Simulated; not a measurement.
```
! title: Surface bands of Pd(110), 11 layers
! method: plane-wave DFT, PBE, built-in PAW (and 1 further level or step)
! program: unnamed code
! settings of one run: cutoff 420 eV, 10×14×1 k-mesh, Fermi-Dirac occupations, smearing width 0.05 eV, surface Pd(110), 11 layers, PAW set soft 2
! cost: 5 runs, 68 min in all on 4 threads of Arm Neoverse V2, shared host (the runs of this entry)
! notes: The program’s warnings: xc potential rough in thin density. The slab has an inversion centre, so with spin-orbit coupling every level stays doubly degenerate, and a Rashba splitting of one face can’t be read off as a split pair. The in-plane lattice is held at a typed value, so part of the relaxation answers the strain against the functional’s own lattice constant. Image-potential states are missing at this level, since the potential falls off too fast in the vacuum.
! work function: 4.79 eV
! surface-weighted level nearest the Fermi level at S: 0.0363 eV
! surface-weighted level nearest the Fermi level at Y: -1.88 eV
! surface-weighted level nearest the Fermi level at the zone centre: -0.908 eV
! surface-weighted level nearest the Fermi level at X: -0.0506 eV
CELL_PARAMETERS angstrom
3.89000 0.00000 0.00000
0.00000 2.75065 0.00000
0.00000 0.00000 31.75323
ATOMIC_POSITIONS crystal
Pd 0.00000 0.00000 0.28142
Pd 0.50000 0.50000 0.32280
Pd 0.00000 0.00000 0.36827
Pd 0.50000 0.50000 0.41337
Pd 0.00000 0.00000 0.45669
Pd 0.50000 0.50000 0.50000
Pd 0.00000 0.00000 0.54331
Pd 0.50000 0.50000 0.58663
Pd 0.00000 0.00000 0.63173
Pd 0.50000 0.50000 0.67720
Pd 0.00000 0.00000 0.71858
```

[Logs are printed without paths, hosts, clocks, repeated set-up lines and the standing remarks that a program may print on its own settings, such as how far it seeks lower states.]

[Hosts, paths, dates, database ids (printed as entryN), source tags and the programs' standing remarks are cut or masked in the printed files.]

[Maps of the electrostatic potential energy from the program leave out the sawtooth potential of an applied field or a dipole correction, so their vacuum need not be flat; planar profiles and work functions include it.]
